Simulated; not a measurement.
# Br on Au(111): change of the work function

How does Br on the fcc site change the work function of Au(111) as the layer fills?

Method: plane-wave DFT, PBE, built-in PAW.

Most raw output is cut from this account.

### Step 1. The starting structure

The cell holds 4 atoms: 4 Au. Its edges and angles: a = 2.885 Å, b = 2.885 Å, c = 25.067 Å, α = 90.0°, β = 90.0°, γ = 60.0°. Vacuum lies along c.

### Step 2. The clean slab

The bare slab comes first, as the zero from which every change is counted. The two lowest layers are held at bulk places and the upper ones relax. The dipole correction removes the false field that a one-sided slab makes across the periodic vacuum, so each face gets a flat vacuum level of its own.

The input, input.yaml:

```yaml
crystal:
  lattice:
    - [2.8849956672, 0.0, 0.0]
    - [1.4424978336, 2.4984795376, 0.0]
    - [0.0, 0.0, 25.0667672949]
  atoms:
    - { symbol: Au, position: [0.0, 0.0, 0.3590411118] }
    - { symbol: Au, position: [0.3333333333, 0.3333333333, 0.4530137039] }
    - { symbol: Au, position: [0.6666666667, 0.6666666667, 0.5469862961] }
    - { symbol: Au, position: [0.0, 0.0, 0.6409588882] }
kpoints:
  mp_grid: { grid: [12, 12, 1] }
hamiltonian:
  xc: pbe
scf:
  occupations: { method: fermi_dirac, width: 0.1 }
  convergence: { dr2_threshold: 1.0e-08 }
efield:
  axis: 3
  dipole_correction: true
  ramp_position: 0.97
  ramp_width: 0.06
relax:
  f_tol: 0.02
  max_steps: 60
  constraints: [{ sites: [0, 1] }]
output:
  write_potential: true
  write_density: true
  volumetric_format: npy
```

Launch:

```bash
$ dft run input.yaml --threads 4 --pin off --max-ram 6144MiB --backend cpu --events-out ev --progress --plain --runs-dir out
```

Wall time 4.5 s (4 threads of AMD EPYC 9R45, shared host); peak memory 0.57 GiB; 17 s of CPU time.

The steps of the relaxation:

```csv
step,energy less that of the first step (eV),largest force component (eV/Å)
1,0.0000,0.4529
2,-0.0379,0.1601
3,-0.0404,0.0334
4,-0.0405,0.0003
```

Forces are held to the 6 operations that the run works with; a distortion that breaks them can't arise in this run.

The atoms that moved most (Å):

```
atom     dx     dy     dz  length
 Au4  0.000  0.000  0.225   0.225
 Au3  0.000  0.000  0.081   0.081
```

The relaxed structure:

```xyz
4
Lattice="2.8850 0.0000 0.0000 1.4425 2.4985 0.0000 0.0000 0.0000 25.0668" Properties=species:S:1:pos:R:3
Au    0.0000    0.0000    9.0000
Au    1.4425    0.8328   11.3556
Au    2.8850    1.6657   13.7926
Au    0.0000    0.0000   16.2921
```

Numbers from this step:

```
energy at zero smearing        : -52596.6482 eV
work function, upper face      : 5.161 eV
work function, lower face      : 5.089 eV
dipole along the normal        : -0.002857 e·Å
step between the vacuum levels : 0.07172 eV
```

Running mean over 2.356 Å of the planar mean; the ramp of the sawtooth is left out. Electron's electrostatic potential energy less the Fermi level against z:

z (Å), electron's electrostatic potential energy less the Fermi level (eV) and a bar from the least value:
```
      3.5       5.09 ##############################
      4.0       5.09 ##############################
      4.5       5.09 ##############################
      5.0       5.09 ##############################
      5.5       5.07 ##############################
      6.0       5.03 ##############################
      6.5       4.84 #############################
      7.0       4.02 ############################
      7.5       1.06 #####################
      8.0      -3.47 ###########
      8.5      -7.10 ####
      9.0      -8.30 #
      9.5      -8.57 
     10.0      -8.66 
     10.5      -8.70 
     11.0      -8.73 
     11.5      -8.66 
     12.0      -8.28 #
     12.5      -8.00 ##
     13.0      -8.13 #
     13.5      -8.52 
     14.0      -8.47 #
     14.5      -7.78 ##
     15.0      -7.31 ###
     15.5      -7.54 ###
     16.0      -8.13 #
     16.5      -7.87 ##
     17.0      -5.77 ######
     17.5      -1.46 ################
     18.0       2.69 #########################
     18.5       4.60 #############################
     19.0       5.02 ##############################
     19.5       5.13 ##############################
     20.0       5.15 ##############################
     20.5       5.16 ##############################
     21.0       5.16 ##############################
     21.5       5.16 ##############################
     22.0       5.16 ##############################
```

The relaxation took 4 steps and lowered the energy by 0.040 eV; the largest force on the free atoms ends at 3.3e-4 eV/Å.

The work function of the upper face is 5.16 eV.

### Step 3. The covered slab, k-mesh 6×6×1, coverage 0.25 ML

System of this step: Br/Au(111). The cell holds 17 atoms: 16 Au and 1 Br. Cell: a = 5.770 Å, b = 5.770 Å, c = 27.336 Å, α = 90.0°, β = 90.0°, γ = 60.0°. Vacuum lies along c.

The clean slab as it ended is repeated in the plane and the adsorbate is set on one face; the cell's size fixes the coverage, and the k-mesh shrinks with it to keep the sampling density about even. Adsorbate and upper layers relax, since the dipole depends on the height.

The input, input.yaml:

```yaml
crystal:
  lattice:
    - [5.7699913344, 0.0, 0.0]
    - [2.8849956672, 4.9969590752, 0.0]
    - [0.0, 0.0, 27.3361817334]
  atoms:
    - { symbol: Au, position: [0.0, 0.0, 0.3292339833] }
    - { symbol: Au, position: [0.1666666667, 0.1666666667, 0.4154050924] }
    - { symbol: Au, position: [0.3333333333, 0.3333333333, 0.5045545385] }
    - { symbol: Au, position: [0.0, 0.0, 0.5959899363] }
    - { symbol: Au, position: [0.0, 0.5, 0.3292339833] }
    - { symbol: Au, position: [0.1666666667, 0.6666666667, 0.4154050924] }
    - { symbol: Au, position: [0.3333333333, 0.8333333333, 0.5045545385] }
    - { symbol: Au, position: [0.0, 0.5, 0.5959899363] }
    - { symbol: Au, position: [0.5, 0.0, 0.3292339833] }
    - { symbol: Au, position: [0.6666666667, 0.1666666667, 0.4154050924] }
    - { symbol: Au, position: [0.8333333333, 0.3333333333, 0.5045545385] }
    - { symbol: Au, position: [0.5, 0.0, 0.5959899363] }
    - { symbol: Au, position: [0.5, 0.5, 0.3292339833] }
    - { symbol: Au, position: [0.6666666667, 0.6666666667, 0.4154050924] }
    - { symbol: Au, position: [0.8333333333, 0.8333333333, 0.5045545385] }
    - { symbol: Au, position: [0.5, 0.5, 0.5959899363] }
    - { symbol: Br, position: [0.1666666667, 0.1666666667, 0.6707660167] }
kpoints:
  mp_grid: { grid: [6, 6, 1] }
hamiltonian:
  xc: pbe
scf:
  occupations: { method: fermi_dirac, width: 0.1 }
  convergence: { dr2_threshold: 1.0e-08 }
efield:
  axis: 3
  dipole_correction: true
  ramp_position: 0.97
  ramp_width: 0.06
relax:
  f_tol: 0.02
  max_steps: 60
  constraints: [{ sites: [0, 1, 4, 5, 8, 9, 12, 13] }]
output:
  dos: { projected: true, e_range: [-8, 4] }
  write_potential: true
  write_density: true
  volumetric_format: npy
  elf: true
```

The job ended after 48 s (4 threads; peak memory 3.4 GiB; 3.1 min of CPU time).

This run has no spin polarisation although its electron count is odd.

Step by step:

| step | energy less that of the first step (eV) | largest force component (eV/Å) |
| --- | --- | --- |
| 1 | 0.0000 | 1.5931 |
| 2 | -0.1198 | 0.9580 |
| 3 | -0.2301 | 0.1358 |
| 4 | -0.2328 | 0.0315 |
| 5 | -0.2330 | 0.0083 |

The run keeps the 6 symmetry operations that it works with, so distortions that break them were not tested.

The atoms that moved most (Å):

```csv
atom,dx,dy,dz,length
Br17,0.000,0.000,0.217,0.217
Au16,0.000,0.000,-0.131,0.131
Au15,0.000,0.000,0.097,0.097
Au12,0.019,-0.011,0.005,0.022
Au4,-0.019,-0.011,0.005,0.022
Au8,0.000,0.021,0.005,0.022
Au3,-0.008,-0.004,-0.018,0.020
Au11,0.008,-0.004,-0.018,0.020
```

The relaxed structure:

```
Au Br
1.0
     5.76999    0.00000    0.00000
     2.88500    4.99696    0.00000
     0.00000    0.00000   27.33618
Au Br
16 1
Direct
  0.00000 0.00000 0.32923
  0.16667 0.16667 0.41541
  0.33245 0.33245 0.50389
  0.99785 0.99785 0.59616
  0.00000 0.50000 0.32923
  0.16667 0.66667 0.41541
  0.33245 0.83509 0.50389
  0.99785 0.50430 0.59616
  0.50000 0.00000 0.32923
  0.66667 0.16667 0.41541
  0.83509 0.33245 0.50389
  0.50430 0.99785 0.59616
  0.50000 0.50000 0.32923
  0.66667 0.66667 0.41541
  0.83333 0.83333 0.50809
  0.50000 0.50000 0.59120
  0.16667 0.16667 0.67872
```

This step gave:

```
energy at zero smearing        : -213170.4559 eV
work function, upper face      : 5.604 eV
work function, lower face      : 5.138 eV
dipole along the normal        : -0.07427 e·Å
step between the vacuum levels : 0.4661 eV
```

Running mean over 2.356 Å of the planar mean; the ramp of the sawtooth is left out. Electron's electrostatic potential energy less the Fermi level against z:

z (Å), electron's electrostatic potential energy less the Fermi level (eV) and a bar from the least value:
```
        4       5.14 #############################
        5       5.13 #############################
        6       5.07 #############################
        7       4.07 ###########################
        8      -3.43 ###########
        9      -8.27 #
       10      -8.63 
       11      -8.72 
       12      -8.23 #
       13      -8.03 #
       14      -8.50 
       15      -7.67 ##
       16      -8.28 #
       17      -6.30 #####
       18       0.14 ###################
       19       2.43 #######################
       20       4.61 ############################
       21       5.56 ##############################
       22       5.60 ##############################
       23       5.60 ##############################
       24       5.60 ##############################
```

The density of states has structure finer than the step of the table below, so its rows give means over 0.5 eV, whole bins alone (the curve runs from -8 to 1.98 eV). Peaks (eV: height): -5.44: 57.5, -4.39: 52.5, -4.27: 58.8, -4.18: 59.4, -4.09: 61.2, -3.04: 62.5, -2.23: 52.6.

Table of density of states by energy, zero at the Fermi level; means over each step:

| energy (eV) | density of states (states/eV a cell) |
| --- | --- |
| -7.5 | 2.59 |
| -7.0 | 5.99 |
| -6.5 | 16.2 |
| -6.0 | 30.7 |
| -5.5 | 25.1 |
| -5.0 | 29.5 |
| -4.5 | 37.2 |
| -4.0 | 40.7 |
| -3.5 | 31.2 |
| -3.0 | 36.9 |
| -2.5 | 36.2 |
| -2.0 | 35.1 |
| -1.5 | 13.0 |
| -1.0 | 5.25 |
| -0.5 | 4.71 |
| 0.0 | 4.36 |
| 0.5 | 6.93 |
| 1.0 | 3.83 |
| 1.5 | 5.20 |

Projected DOS per atom over height of the atomic layer and energy from the Fermi level. Layers: Au4 Au4 Au4 Au4 Br from below.

Ten even steps from '0' (0.02 states/eV) to '9' (3.11 states/eV), each cell a mean:
```
00000
00000
00000
00010
00000
00001
10002
11126
56544
87672
86693
74673
74573
98893
67771
45651
44540
57640
25420
12210
00000
00000
```
Columns: height of the atomic layer (Å) from 9 to 18.6; rows upwards: energy from the Fermi level (eV) from -7.96 to 1.95.

ELF in the ca plane at fractional y = 0.167, with atoms of Au and Br within 0.2 Å of it. It is the smooth field of the valence electrons, not physical close to the nuclei.

Ten even steps from '0' (0.00) to '9' (0.88), each cell a mean:
```
42222222123444322344421378876310000000000000
32222222223444222344431124543200000000000000
32224443222333212233321001111000000000000000
22245665322222111222221000000000000000000000
22246875322221111122211000000000000000000000
22246775322222111122221000000000000000000000
22235554222232211223321000000000000000000000
32223332223443212334331112332100000000000000
42212222123444322344421246764210000000000000
32223332223443212334322589987420000000000000
22235554222232211222224898998631000000000000
22246775322222111122126841399741000000000000
22246875322222111111126820189741000000000000
22246665322222211122225874799631000000000000
32224443222333211233223799998521000000000000
```
Columns run along c (16.0 Å, from fractional 0.34 to 0.93 of the cell), rows up along a (5.8 Å). Atoms in or near the plane, at fractional coordinates: Au at (0.42, 0.17), Au at (0.42, 0.67), Br at (0.68, 0.17).

Electrostatic potential energy in the ca plane at fractional y = 0.167, with atoms of Au and Br within 0.2 Å of it. With pseudopotentials it is smooth inside the atoms' cores, unlike the true potential.

Ten even steps from '0' (-46 eV) to '9' (9 eV), each cell a mean:
```
68998889997545899754689999999999999999999999
68998889997546899754689999999999999999999999
88986457898767899877789999999999999999999999
99851003799888999988999999999999999999999999
99830001699999999999999999999999999999999999
99840002799999999999999999999999999999999999
89873125898888999888899999999999999999999999
78988778998656899865789999999999999999999999
68999889997545898754689999999999999999999999
78988778998656899866789988899999999999999999
89873125898878999988899731379999999999999999
99840002799999999999998400038999999999999999
99830001699999999999998300028999999999999999
99851003799888999988898500058999999999999999
88986457898777899877789865689999999999999999
```
Columns run along c (16.0 Å, from fractional 0.34 to 0.93 of the cell; values clipped at the 3rd and 97th percentile), rows up along a (5.8 Å). Atoms in or near the plane, at fractional coordinates: Au at (0.42, 0.17), Au at (0.42, 0.67), Br at (0.68, 0.17).

Valence density in the ca plane at fractional y = 0.167, with atoms of Au and Br within 0.2 Å of it. It is the smooth field of the valence electrons, not physical close to the nuclei.

Ten steps, logarithmic in the rise over the least value, from '0' (0 e/Å³) to '9' (13 e/Å³), each cell a mean:
```
43222222123554322355431122210000000000000000
42222222123554322355431100000000000000000000
32234553222343211234321000000000000000000000
22257886322222111222210000000000000000000000
12368997421121111112110000000000000000000000
22358997421222111122210000000000000000000000
22246775322332211233321000000000000000000000
42223432223454222345421000000000000000000000
43212222123554322355431111100000000000000000
42223432223454322344422233321000000000000000
22246775322333211223222344432000000000000000
22358997421222111112123443442100000000000000
12368997421221111111123442343100000000000000
22257886322222111122222444442100000000000000
32234553222343211234322334431000000000000000
```
Columns run along c (16.0 Å, from fractional 0.34 to 0.93 of the cell), rows up along a (5.8 Å). Atoms in or near the plane, at fractional coordinates: Au at (0.42, 0.17), Au at (0.42, 0.67), Br at (0.68, 0.17).

The relaxation took 5 steps and lowered the energy by 0.23 eV; the largest force on the free atoms ends at 0.0083 eV/Å.

By hand: a sheet of dipoles makes a step −p/(ε₀A) in the electron's potential. With e/ε₀ = 180.95 V·Å, p = -0.07427 e·Å and A = 28.83 Å², that is −180.95 × (-0.07427) / 28.83 = +0.466 eV, and the two vacuum levels of the run differ by +0.466 eV.

The covered face has 5.60 eV, +0.44 eV against the clean one; the bare back face has moved by +0.05 eV, a measure of how thin the slab is.

### Step 4. Adsorbate added, k-mesh 12×12×1, coverage 1 ML

System of this step: Br/Au(111). The cell holds 5 atoms: 4 Au and 1 Br. Cell: a = 2.885 Å, b = 2.885 Å, c = 27.336 Å, α = 90.0°, β = 90.0°, γ = 60.0°. Vacuum lies along c.

Another coverage, to see how the dipoles act on each other as their distance changes.

input.yaml, the sections that differ from step 3:

```yaml
crystal:
  lattice:
    - [2.8849956672, 0.0, 0.0]
    - [1.4424978336, 2.4984795376, 0.0]
    - [0.0, 0.0, 27.3361817334]
  atoms:
    - { symbol: Au, position: [0.0, 0.0, 0.3292339833] }
    - { symbol: Au, position: [0.3333333333, 0.3333333333, 0.4154050924] }
    - { symbol: Au, position: [0.6666666667, 0.6666666667, 0.5045545385] }
    - { symbol: Au, position: [0.0, 0.0, 0.5959899363] }
    - { symbol: Br, position: [0.3333333333, 0.3333333333, 0.6707660167] }
kpoints:
  mp_grid: { grid: [12, 12, 1] }
relax:
  f_tol: 0.02
  max_steps: 60
  constraints: [{ sites: [0, 1] }]
output:
  write_potential: true
  write_density: true
  volumetric_format: npy
# hamiltonian, scf, efield: as in step 3
```

Elapsed: 13 s, on 4 threads; peak memory 0.6 GiB.

The steps of the relaxation:

```
step  energy less that of the first step (eV)  largest force component (eV/Å)
   1                                   0.0000                          3.0932
   2                                  -0.6343                          0.9580
   3                                  -0.8036                          0.4666
   4                                  -0.8722                          0.2630
   5                                  -0.9120                          0.1607
   6                                  -0.9353                          0.0872
   7                                  -0.9476                          0.0401
   8                                  -0.9523                          0.0155
   9                                  -0.9534                          0.0026
```

Forces are held to the 6 operations that the run works with; a distortion that breaks them can't arise in this run.

The atoms that moved most (Å):

| atom | dx | dy | dz | length |
| --- | --- | --- | --- | --- |
| Br5 | 0.000 | 0.000 | 1.498 | 1.498 |
| Au4 | 0.000 | 0.000 | -0.017 | 0.017 |

The relaxed structure:

```xyz
5
Lattice="2.8850 0.0000 0.0000 1.4425 2.4985 0.0000 0.0000 0.0000 27.3362" Properties=species:S:1:pos:R:3
Au    0.0000    0.0000    9.0000
Au    1.4425    0.8328   11.3556
Au    2.8850    1.6657   13.7908
Au    0.0000    0.0000   16.2749
Br    1.4425    0.8328   19.8342
```

This step gave:

```yaml
energy_at_zero_smearing: -55379.3789 eV
work_function_upper_face: 5.882 eV
work_function_lower_face: 5.104 eV
dipole_along_the_normal: -0.03097 e·Å
step_between_the_vacuum_levels: 0.7775 eV
```

Running mean over 2.356 Å of the planar mean; the ramp of the sawtooth is left out. Table of electron's electrostatic potential energy less the Fermi level by z:

z (Å), electron's electrostatic potential energy less the Fermi level (eV) and a bar from the least value:
```
        4       5.10 ############################
        5       5.10 ############################
        6       5.04 ############################
        7       4.03 ##########################
        8      -3.47 ###########
        9      -8.31 #
       10      -8.65 
       11      -8.73 
       12      -8.29 #
       13      -8.15 #
       14      -8.50 
       15      -7.45 ###
       16      -8.18 #
       17      -5.63 ######
       18       1.76 ######################
       19      -4.51 #########
       20      -7.13 ###
       21      -1.02 ################
       22       5.43 #############################
       23       5.86 ##############################
       24       5.88 ##############################
```

The relaxation took 9 steps and lowered the energy by 0.95 eV; the largest force on the free atoms ends at 0.0026 eV/Å.

The covered face has 5.88 eV, +0.72 eV against the clean one; the bare back face has moved by +0.01 eV, a measure of how thin the slab is.

### Step 5. Work function against coverage

This step: plane-wave DFT, PBE, built-in PAW; work function against coverage.

The runs are now put side by side.

Numbers from this step:

| Item | Value |
| --- | --- |
| work function of the clean face | 5.161 eV |
| largest change of the work function | 0.7207 eV |

Table of work function of the covered face by coverage:

```csv
coverage (adsorbates/nm²),work function of the covered face (eV)
0.00,5.16
3.47,5.60
13.87,5.88
```

The dipole per adsorbate comes from the change of the cell's dipole. Coverage, by row:

```
coverage (1/nm²)  coverage (ML)  work function (eV)  change (eV)  dipole per adsorbate, positive end outwards (debye)  mean height of the added atoms over the highest substrate atom (Å)
           3.468           0.25               5.604       0.4427                                               -0.302                                                               2.257
           13.87              1               5.882       0.7207                                               -0.135                                                               3.559
```

### Step 6. What came out

```yaml
work_function_of_the_clean_face: 5.16 eV
work_function_at_0p25_ml: 5.60 eV
work_function_at_1_ml: 5.88 eV
dipole_per_adsorbate_at_0p25_ml_positive_end_outwards: -0.30 D
```

**Reading.** Br raises the work function of Au(111) at the lowest coverage, by 0.44 eV: the adsorbate layer has its negative end outwards. At the highest coverage the adsorbates are pressed to about 2.9 Å, closer than unbonded atoms of this kind usually come, so a real layer may not reach it. The slab has 4 layers, at the tabulated experimental lattice constant, one starting site was run, and quantum-size effects of a slab this thin can reach one or two tenths of an eV.

[Logs are printed without paths, hosts, clocks, repeated set-up lines and the standing remarks that a program may print on its own settings, such as how far it seeks lower states.]

[Hosts, paths, dates, database ids (printed as entryN), source tags and the programs' standing remarks are cut or masked in the printed files.]

[Maps of the electrostatic potential energy from the program leave out the sawtooth potential of an applied field or a dipole correction, so their vacuum need not be flat; planar profiles and work functions include it.]

[The density of states shown here was stored with 400 of the rows of the run's finer table, so its peaks can read low, often by over a quarter, or be missed, and its means over a window can be off by a tenth or more.]
